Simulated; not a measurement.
# Simulated STM of Co monolayer on Au(111), started ferromagnetic, part 3 of 3

What would an STM show on Co monolayer on Au(111), started ferromagnetic at several biases?

Plane-wave DFT, PBE, built-in PAW (the session's first sound run).

So far. Step 2 (Relaxing the slab): The work function of the upper face is 4.82 eV.

### Step 3. Band densities for the images (continued)

Level of this step: plane-wave DFT, PBE, built-in PAW; Tersoff-Hamann images.

Spin density in the ca plane at fractional y = 0.000, with atoms of Au and Co within 0.2 Å of it.

Ten even steps from '0' (0.0 e/Å³) to '9' (5.8 e/Å³), each cell a mean:
```
00000000000000000000000025100000000000000000
00000000000000000000000000000000000000000000
00000000000000000000000000000000000000000000
00000000000000000000000000000000000000000000
00000000000000000000000000000000000000000000
00000000000000000000000000000000000000000000
00000000000000000000000025100000000000000000
00000000000000000000000049200000000000000000
00000000000000000000000012100000000000000000
00000000000000000000000000000000000000000000
00000000000000000000000000000000000000000000
00000000000000000000000000000000000000000000
00000000000000000000000000000000000000000000
00000000000000000000000011000000000000000000
00000000000000000000000049300000000000000000
```
Columns run along c (16.0 Å, from fractional 0.34 to 0.94 of the cell), rows up along a (5.8 Å). Atoms in or near the plane, at fractional coordinates: Au at (0.41, 0.00), Au at (0.41, 0.50), Co at (0.68, 0.00), Co at (0.68, 0.50).

Band density in the ca plane at fractional y = 0.000, with atoms of Au and Co within 0.2 Å of it.

Ten steps, logarithmic in the rise over the least value, from '0' (0.0 Å⁻³) to '9' (1.7 Å⁻³), each cell a mean:
```
00001111000000000000002478642000000000000000
00000000000000000000001134321000000000000000
00000000000000000001000011110000000000000000
00000000000010000011100001000000000000000000
00000000000000000001000011110000000000000000
00000000000000000000001134321000000000000000
00001111000000000000002478642000000000000000
00001111100000000000002589742100000000000000
00000110000000000000001356431000000000000000
00000000000000000000000122210000000000000000
00000000000000000011100011100000000000000000
00000000000000000011100011100000000000000000
00000000000000000000000122210000000000000000
00000110000000000000001356431000000000000000
00001121100000000000002589742100000000000000
```
Columns run along c (16.0 Å, from fractional 0.34 to 0.94 of the cell), rows up along a (5.8 Å). Atoms in or near the plane, at fractional coordinates: Au at (0.41, 0.00), Au at (0.41, 0.50), Co at (0.68, 0.00), Co at (0.68, 0.50).

Band density in the ca plane at fractional y = 0.000, with atoms of Au and Co within 0.2 Å of it.

Ten steps, logarithmic in the rise over the least value, from '0' (0.0 Å⁻³) to '9' (5.0 Å⁻³), each cell a mean:
```
00001111000000000000001478631000000000000000
00000110000000000000001234321000000000000000
00000000000000000001100111110000000000000000
00000000000010000011100011110000000000000000
00000000000000000001100111110000000000000000
00000110000000000000001234321000000000000000
00001111000000000000001378631000000000000000
00011221100000000000001489731000000000000000
00001111000000000000001356521000000000000000
00000000000000000000000123211000000000000000
00000000000000000011100011110000000000000000
00000000000000000011100011110000000000000000
00000000000000000000000122211000000000000000
00001111000000000000001356421000000000000000
00011221100000000000001489741000000000000000
```
Columns run along c (16.0 Å, from fractional 0.34 to 0.94 of the cell), rows up along a (5.8 Å). Atoms in or near the plane, at fractional coordinates: Au at (0.41, 0.00), Au at (0.41, 0.50), Co at (0.68, 0.00), Co at (0.68, 0.50).

By hand: a state at energy E under a flat barrier decays with κ = 0.512 √(barrier in eV) Å⁻¹. For the window at +0.3 V the mean barrier is 4.86 − (+0.15) = 4.71 eV, so κ = 1.11 Å⁻¹ for states at the zone centre; the fit gives 1.14 Å⁻¹. It is larger, as for states with momentum along the surface, which decay faster.

Over the biases and setpoints the corrugation runs from 0.0066 to 0.051 Å.

### Step 4. A changed input

A run with a changed input: it repeats the earlier run that gave the images with kpoints.mp_grid.grid from [12, 24, 1] to [3, 6, 1]; its output block differs too.

Input file input.yaml:

```yaml
crystal:
  lattice:
    - [5.7699913345, 0.0, 0.0]
    - [1.4424978336, 2.4984795376, 0.0]
    - [0.0, 0.0, 26.3184333447]
  atoms:
    - { symbol: Au, position: [0.33333333, 0.66666667, 0.3229675524] }
    - { symbol: Au, position: [0.83333333, 0.66666667, 0.3229675524] }
    - { symbol: Au, position: [0.0, 0.0, 0.412470946] }
    - { symbol: Au, position: [0.5, 0.0, 0.412470946] }
    - { symbol: Au, position: [0.1652879829, 0.3364150779, 0.5059365135] }
    - { symbol: Au, position: [0.6652879829, 0.3364150779, 0.5059365135] }
    - { symbol: Au, position: [0.3299926592, 0.674716594, 0.5999327404] }
    - { symbol: Au, position: [0.8299926592, 0.674716594, 0.5999327404] }
    - { symbol: Co, position: [-0.0031836325, 0.007951471, 0.679219648], spin: 3.0 }
    - { symbol: Co, position: [0.4968163675, 0.007951471, 0.679219648], spin: 3.0 }
magnetization:
  spin_polarized: true
kpoints:
  mp_grid: { grid: [3, 6, 1] }
hamiltonian:
  xc: pbe
scf:
  occupations: { method: fermi_dirac, width: 0.05 }
  convergence: { dr2_threshold: 1.0e-09 }
  n_extra_bands: 22
efield:
  axis: 3
  dipole_correction: true
  ramp_position: 0.97
  ramp_width: 0.06
output:
  band_densities: [{ e_range: [-1.0, 0] }, { e_range: [0, 1.0] }]
  write_potential: true
  write_density: true
  volumetric_format: npy
```

Started as:

```
$ dft run input.yaml --threads 4 --pin off --max-ram 12288MiB --backend cpu --events-out ev --progress --plain --runs-dir out
```

Numbers of over 12 decimals in the logs are rounded to 6 here.

Output:

```text
[...]
Crystal: 10 atoms, lattice volume = 379.412 Å³
Basis set: ecut = 420 eV, 7447 PW (Γ)
Bands: 115, of which v1, the nominal top of the filled ones, is band 93 counted from 1 (92 counted from 0)
Symmetry: 2 space group operations
k-points: 10 of 18 (time reversal used)
[...]
Starting moments: Σ|m| = 6 μB on 2 of 10 sites
[...]
SCF iter   1: F=—  HF=-115444.181082 eV  |F-HF|=—  |Δ(HF+E_count)|=         —  Δρ=5.82e-2 (↑3.04e-2 ↓5.82e-2)  dr2=7.54e1  dr2_m=4.08e0  M=3.345 μB ∫|m|=3.905 μB  β_m=0.68  ethr=3.10e-3  p=0.000 e·Å  D=3.15e-7 V/Å  ΔV_dip=-0.00 eV  dr2_dipole=2.60e1  V_vac-E_F(+/−)=4.63/4.63 eV  ⟨swp⟩=7.3  Hψ=9313  notcnv=0  defer=79
[...]
SCF iter  22: F=-115442.608606 eV  HF=-115442.608606 eV  |F-HF|=1.16e-10  |Δ(HF+E_count)|=  5.82e-11  Δρ=1.19e-7 (↑4.53e-8 ↓1.19e-7)  dr2=1.25e-10  dr2_m=9.65e-12  M=3.509 μB ∫|m|=4.383 μB  ethr=1.00e-12  p=0.016 e·Å  D=7.68e-3 V/Å  ΔV_dip=-0.20 eV  dr2_dipole=5.02e-12  V_vac-E_F(+/−)=4.77/4.98 eV  ⟨swp⟩=16.5  Hψ=9728  notcnv=0
SCF 1 converged in 22 iterations: F = -115442.608606 eV  dr2 = 1.25e-10
[...]
SCF converged after 22 iterations
Magnetization: 3.5085 μB (94.7543 up, 91.2457 down)
Absolute magnetization: 4.3898 μB (∫|ρ↑−ρ↓|, with the PAW one-centre terms)
[...]
Per-site moments (μB) at R_I (Å): [(-0.011862, 1.190061), (-0.011862, 1.190061), (-0.00462277, 1.190061), (-0.00462277, 1.190061), (0.0098092, 1.190061), (0.0098092, 1.190061), (-0.00170941, 1.101161), (-0.00170941, 1.101161), (1.907306, 1.101161), (1.907306, 1.101161)]
Free energy (F): -115442.608606 eV
[...]
Internal energy: -115442.522318 eV  (E = F + TS)
E sigma→0 (E₀):  -115442.565462 eV
Entropy (-TS):   -0.086288 eV (-8.629 meV/atom)
Fermi energy:    5.728368 eV
Dipole field:    D = 0.007681 V/Å  (p = 0.016106 e·Å, saw-weighted, corrected)
Work function:   Φ+ = 4.7735 eV   Φ− = 4.9756 eV
[...]
--- Band table (eV; the first three rows and the last of 20) ---
  k-point 0 ↑: bands = [... 89 lower, 4.0974, 4.1038, 4.1063, 4.1651, 4.5882, 4.8359, 5.4559, 5.8731, ... 18 higher]
  k-point 1 ↑: bands = [... 89 lower, 3.9844, 4.1473, 4.1594, 4.3613, 4.4901, 5.5723, 5.8558, 5.9547, ... 18 higher]
  k-point 2 ↑: bands = [... 89 lower, 4.1593, 4.3613, 4.3747, 4.3789, 5.5724, 5.8553, 6.0254, 6.7226, ... 18 higher]
  k-point 9 ↓: bands = [... 89 lower, 5.0297, 5.4005, 5.4008, 5.7511, 5.7557, 6.1028, 6.1036, 6.2482, ... 18 higher]
--- Band densities, each state counted as filled ---
  window                                       electrons  max residual (eV)  cut levels
  e_range: [-1, 0]                   1.222222 + 6.277778             2.7e-6           0
  e_range: [0, 1]                    2.222222 + 4.944444             2.7e-4           0
```

The job ended after 63 s (4 threads of Arm Neoverse V2, shared host; peak memory 1.7 GiB; 4 min of CPU time).

```csv
quantity,this run,earlier run,difference
"work function, upper face (eV)",4.773,4.858,-0.085
"work function, lower face (eV)",4.976,5.148,-0.17
dipole along the normal (e·Å),0.01611,0.02304,-0.0069
total moment (μB),3.509,3.786,-0.28
decay constant at -1 V (Å⁻¹),1.209,1.192,0.017
"corrugation at -1 V, setpoint from 3.5 Å (Å)",0.005250,0.006618,-0.0014
"corrugation at -1 V, setpoint from 3.5 Å, polarised tip (Å)",0.009810,0.01029,-4.8e-4
decay constant at +1 V (Å⁻¹),1.097,1.075,0.022
"corrugation at +1 V, setpoint from 3.5 Å (Å)",0.03182,0.03341,-0.0016
```

What moves beyond 0.01 in its unit (for the dipole 0.5 % and 5e-5 e·Å, for corrugations under 0.1 Å a tenth of their size): dipole along the normal (-0.00693 e·Å), work function, lower face (-0.172 eV), total moment (-0.277 μB), work function, upper face (-0.085 eV) and decay constant at +1 V (+0.0217 Å⁻¹), among others.

The change shows in the results, which are not taken further.

### Step 5. A changed input: scf.algorithm = "density_mixing"

Another changed input: it repeats the earlier run that gave the images with scf.algorithm to density_mixing; its output block differs too.

input.yaml, as its differences from that of step 4:

```diff
@@ -19,3 +19,3 @@
 kpoints:
-  mp_grid: { grid: [3, 6, 1] }
+  mp_grid: { grid: [12, 24, 1] }
 hamiltonian:
@@ -26,2 +26,3 @@
   n_extra_bands: 22
+  algorithm: density_mixing
 efield:
```

Output:

```text
[...]
Crystal: 10 atoms, lattice volume = 379.412 Å³
Basis set: ecut = 420 eV, 7447 PW (Γ)
Bands: 115, of which v1, the nominal top of the filled ones, is band 93 counted from 1 (92 counted from 0)
Symmetry: 2 space group operations
k-points: 146 of 288 (time reversal used)
[...]
Starting moments: Σ|m| = 6 μB on 2 of 10 sites
[...]
SCF iter   1: F=—  HF=-115444.210246 eV  |F-HF|=—  |Δ(HF+E_count)|=         —  Δρ=5.65e-2 (↑3.00e-2 ↓5.65e-2)  dr2=6.07e1  dr2_m=3.90e0  M=3.481 μB ∫|m|=3.842 μB  β_m=0.71  ethr=3.10e-3  p=0.000 e·Å  D=3.15e-7 V/Å  ΔV_dip=-0.00 eV  dr2_dipole=1.92e1  V_vac-E_F(+/−)=4.71/4.71 eV  ⟨swp⟩=7.4  Hψ=137251  notcnv=0  defer=1044
[...]
SCF iter  40: F=-115442.975771 eV  HF=-115442.975771 eV  |F-HF|=7.57e-10  |Δ(HF+E_count)|=  9.60e-10  Δρ=3.93e-7 (↑8.63e-8 ↓3.93e-7)  dr2=8.18e-10  dr2_m=1.19e-10  M=3.786 μB ∫|m|=4.406 μB  ethr=1.00e-12  p=0.023 e·Å  D=1.10e-2 V/Å  ΔV_dip=-0.29 eV  dr2_dipole=2.34e-10  V_vac-E_F(+/−)=4.86/5.15 eV  ⟨swp⟩=13.9  Hψ=179796  notcnv=0
SCF 1 converged in 40 iterations: F = -115442.975771 eV  dr2 = 8.18e-10
[...]
SCF converged after 40 iterations
Magnetization: 3.7855 μB (94.8928 up, 91.1072 down)
Absolute magnetization: 4.4103 μB (∫|ρ↑−ρ↓|, with the PAW one-centre terms)
[...]
Per-site moments (μB) at R_I (Å): [(-0.00188299, 1.190061), (-0.00188299, 1.190061), (0.00221622, 1.190061), (0.00221622, 1.190061), (-0.00340226, 1.190061), (-0.00340226, 1.190061), (0.021730, 1.101161), (0.021730, 1.101161), (1.987915, 1.101161), (1.987915, 1.101161)]
Free energy (F): -115442.975771 eV
[...]
Internal energy: -115442.914316 eV  (E = F + TS)
E sigma→0 (E₀):  -115442.945044 eV
Entropy (-TS):   -0.061455 eV (-6.146 meV/atom)
Fermi energy:    5.625630 eV
Dipole field:    D = 0.010988 V/Å  (p = 0.023039 e·Å, saw-weighted, corrected)
Work function:   Φ+ = 4.8585 eV   Φ− = 5.1476 eV
[...]
--- Band table (eV; the first three rows and the last of 292) ---
  k-point 0 ↑: bands = [... 89 lower, 3.9639, 3.9773, 4.0318, 4.1258, 4.3699, 4.8335, 5.4015, 5.8096, ... 18 higher]
  k-point 1 ↑: bands = [... 89 lower, 3.9541, 3.9646, 4.0177, 4.0714, 4.3384, 4.9523, 5.4311, 5.9512, ... 18 higher]
  k-point 2 ↑: bands = [... 89 lower, 3.9275, 3.9591, 3.9720, 4.0783, 4.2648, 5.2265, 5.4737, 5.9284, ... 18 higher]
  k-point 145 ↓: bands = [... 89 lower, 5.6707, 5.7415, 5.7415, 6.3764, 6.3764, 7.0937, 7.0937, 8.3167, ... 18 higher]
--- Band densities, each state counted as filled ---
  window                                       electrons  max residual (eV)  cut levels
  e_range: [-1, 0]                   1.500000 + 5.809028             2.7e-6           0
  e_range: [0, 1]                    1.409722 + 4.982639             5.0e-4           0
```

Elapsed: 28 min, on 4 threads; peak memory 11 GiB.

The tip height over the top atom is 3.50 Å all over the map of a1 and a2.

Tip height over the top atom over a1 and a2. Constant current at the density 1.380e-04 e/Å^3, sample bias -1 V, tip polarisation 0.4 along the up spin.

Values in Å, 12 rows by 16 columns, each cell a mean:
```
3.5060 3.5054 3.5030 3.4999 3.4980 3.4988 3.5016 3.5045 3.5060 3.5054 3.5030 3.4999 3.4980 3.4988 3.5016 3.5045
3.5052 3.5055 3.5037 3.5006 3.4982 3.4985 3.5003 3.5034 3.5052 3.5055 3.5037 3.5006 3.4982 3.4985 3.5003 3.5034
3.5036 3.5044 3.5032 3.5005 3.4988 3.4982 3.4990 3.5013 3.5036 3.5044 3.5032 3.5005 3.4988 3.4982 3.4990 3.5013
3.5014 3.5024 3.5020 3.5003 3.4985 3.4978 3.4982 3.4994 3.5014 3.5024 3.5020 3.5003 3.4985 3.4978 3.4982 3.4994
3.4992 3.5001 3.5001 3.4994 3.4980 3.4976 3.4976 3.4982 3.4992 3.5001 3.5001 3.4994 3.4980 3.4976 3.4976 3.4982
3.4981 3.4984 3.4984 3.4984 3.4980 3.4978 3.4978 3.4980 3.4981 3.4984 3.4984 3.4984 3.4980 3.4978 3.4978 3.4980
3.4978 3.4970 3.4970 3.4970 3.4977 3.4982 3.4984 3.4984 3.4978 3.4970 3.4970 3.4970 3.4977 3.4982 3.4984 3.4984
3.4988 3.4975 3.4965 3.4962 3.4972 3.4985 3.4997 3.5000 3.4988 3.4975 3.4965 3.4962 3.4972 3.4985 3.4997 3.5000
3.5003 3.4986 3.4966 3.4960 3.4973 3.4992 3.5010 3.5016 3.5003 3.4986 3.4966 3.4960 3.4973 3.4992 3.5010 3.5016
3.5030 3.5006 3.4982 3.4966 3.4974 3.4998 3.5022 3.5033 3.5030 3.5006 3.4982 3.4966 3.4974 3.4998 3.5022 3.5033
3.5048 3.5027 3.4998 3.4976 3.4976 3.4998 3.5027 3.5046 3.5048 3.5027 3.4998 3.4976 3.4976 3.4998 3.5027 3.5046
3.5058 3.5040 3.5014 3.4990 3.4982 3.4998 3.5024 3.5047 3.5058 3.5040 3.5014 3.4990 3.4982 3.4998 3.5024 3.5047
```
Columns: a1 from 0 to 0.95; rows upwards: a2 from 0 to 0.95.

Tip height over the top atom over a1 and a2. Constant current at the density 1.708e-04 e/Å^3, sample bias +1 V.

Values in Å, 12 rows by 16 columns, each cell a mean:
```
3.519 3.516 3.508 3.499 3.493 3.496 3.505 3.513 3.519 3.516 3.508 3.499 3.493 3.496 3.505 3.513
3.514 3.513 3.508 3.499 3.493 3.493 3.499 3.508 3.514 3.513 3.508 3.499 3.493 3.493 3.499 3.508
3.507 3.508 3.505 3.499 3.492 3.491 3.494 3.501 3.507 3.508 3.505 3.499 3.492 3.491 3.494 3.501
3.500 3.501 3.500 3.496 3.492 3.490 3.491 3.495 3.500 3.501 3.500 3.496 3.492 3.490 3.491 3.495
3.494 3.495 3.495 3.494 3.492 3.491 3.491 3.492 3.494 3.495 3.495 3.494 3.492 3.491 3.491 3.492
3.492 3.491 3.491 3.491 3.492 3.493 3.494 3.493 3.492 3.491 3.491 3.491 3.492 3.493 3.494 3.493
3.494 3.490 3.488 3.489 3.493 3.497 3.499 3.498 3.494 3.490 3.488 3.489 3.493 3.497 3.499 3.498
3.499 3.493 3.488 3.488 3.494 3.500 3.504 3.504 3.499 3.493 3.488 3.488 3.494 3.500 3.504 3.504
3.506 3.498 3.491 3.489 3.494 3.502 3.509 3.511 3.506 3.498 3.491 3.489 3.494 3.502 3.509 3.511
3.514 3.505 3.496 3.491 3.494 3.503 3.512 3.516 3.514 3.505 3.496 3.491 3.494 3.503 3.512 3.516
3.518 3.511 3.501 3.494 3.494 3.502 3.512 3.519 3.518 3.511 3.501 3.494 3.494 3.502 3.512 3.519
3.520 3.515 3.506 3.497 3.494 3.499 3.509 3.518 3.520 3.515 3.506 3.497 3.494 3.499 3.509 3.518
```
Columns: a1 from 0 to 0.95; rows upwards: a2 from 0 to 0.95.

Tip height over the top atom over a1 and a2. Constant current at the density 1.820e-04 e/Å^3, sample bias +1 V, tip polarisation 0.4 along the up spin.

Values in Å, 12 rows by 16 columns, each cell a mean:
```
3.516 3.514 3.507 3.499 3.494 3.497 3.504 3.512 3.516 3.514 3.507 3.499 3.494 3.497 3.504 3.512
3.512 3.512 3.507 3.499 3.494 3.494 3.500 3.507 3.512 3.512 3.507 3.499 3.494 3.494 3.500 3.507
3.507 3.508 3.505 3.499 3.494 3.492 3.495 3.501 3.507 3.508 3.505 3.499 3.494 3.492 3.495 3.501
3.500 3.502 3.501 3.497 3.493 3.491 3.493 3.496 3.500 3.502 3.501 3.497 3.493 3.491 3.493 3.496
3.496 3.497 3.497 3.495 3.494 3.492 3.493 3.494 3.496 3.497 3.497 3.495 3.494 3.492 3.493 3.494
3.494 3.493 3.493 3.493 3.494 3.494 3.494 3.494 3.494 3.493 3.493 3.493 3.494 3.494 3.494 3.494
3.495 3.492 3.491 3.491 3.494 3.497 3.499 3.498 3.495 3.492 3.491 3.491 3.494 3.497 3.499 3.498
3.499 3.494 3.491 3.490 3.495 3.500 3.503 3.503 3.499 3.494 3.491 3.490 3.495 3.500 3.503 3.503
3.505 3.498 3.493 3.491 3.495 3.501 3.507 3.509 3.505 3.498 3.493 3.491 3.495 3.501 3.507 3.509
3.511 3.504 3.497 3.492 3.495 3.502 3.509 3.513 3.511 3.504 3.497 3.492 3.495 3.502 3.509 3.513
3.515 3.509 3.501 3.495 3.495 3.502 3.510 3.515 3.515 3.509 3.501 3.495 3.495 3.502 3.510 3.515
3.517 3.512 3.504 3.497 3.495 3.500 3.508 3.515 3.517 3.512 3.504 3.497 3.495 3.500 3.508 3.515
```
Columns: a1 from 0 to 0.95; rows upwards: a2 from 0 to 0.95.

```csv
quantity,this run,earlier run,difference
"work function, upper face (eV)",4.858,4.858,-2.6e-12
"work function, lower face (eV)",5.148,5.148,3.2e-12
dipole along the normal (e·Å),0.02304,0.02304,4.7e-13
total moment (μB),3.786,3.786,-2.0e-13
decay constant at -1 V (Å⁻¹),1.192,1.192,-1.0e-10
"corrugation at -1 V, setpoint from 3.5 Å (Å)",0.006618,0.006618,3.9e-12
"corrugation at -1 V, setpoint from 3.5 Å, polarised tip (Å)",0.01029,0.01029,2.4e-12
decay constant at +1 V (Å⁻¹),1.075,1.075,6.4e-6
"corrugation at +1 V, setpoint from 3.5 Å (Å)",0.03341,0.03341,-6.3e-7
```

Nothing in the table moves by 0.01 in its unit (for the dipole 0.5 % and 5e-5 e·Å).

### Step 6. Summary of results

| Property | Result |
| --- | --- |
| work function | 4.86 eV |
| filled states, sample bias -0.3 V, setpoint the mean density at 3.5 Å | corrugation 0.044 Å, highest over Co |
| filled states, sample bias -1 V, setpoint the mean density at 3.5 Å | corrugation 0.0066 Å, too flat to name a site |
| filled states, sample bias -2 V, setpoint the mean density at 3.5 Å | corrugation 0.011 Å, highest over Co |
| empty states, sample bias +0.3 V, setpoint the mean density at 3.5 Å | corrugation 0.051 Å, highest over Co |
| empty states, sample bias +1 V, setpoint the mean density at 3.5 Å | corrugation 0.033 Å, highest over Co |
| empty states, sample bias +2 V, setpoint the mean density at 3.5 Å | corrugation 0.030 Å, highest over Co |

The bright spots lie over Co in the filled states and over Co in the empty states, with corrugations from 0.0066 to 0.051 Å. Between 3 and 5 Å the density falls as exp(−2κz) with κ from 1.04 to 1.22 Å⁻¹, so the current drops by a factor of 7.9 to 12 per ångström. A spin-polarised tip changes the corrugation; over all biases run the largest change is from 0.051 to 0.038 Å. The Tersoff-Hamann model takes an s-wave tip and leaves out forces between tip and sample. The in-plane cell was held at the value typed in, not relaxed. The magnetic order is the one reached from the typed start; other orders were not compared. Spin-orbit coupling is left out, which matters for the bands of elements this heavy.

[Logs are printed without paths, hosts, clocks, repeated set-up lines and the standing remarks that a program may print on its own settings, such as how far it seeks lower states.]

[Hosts, paths, dates, database ids (printed as entryN), source tags and the programs' standing remarks are cut or masked in the printed files.]
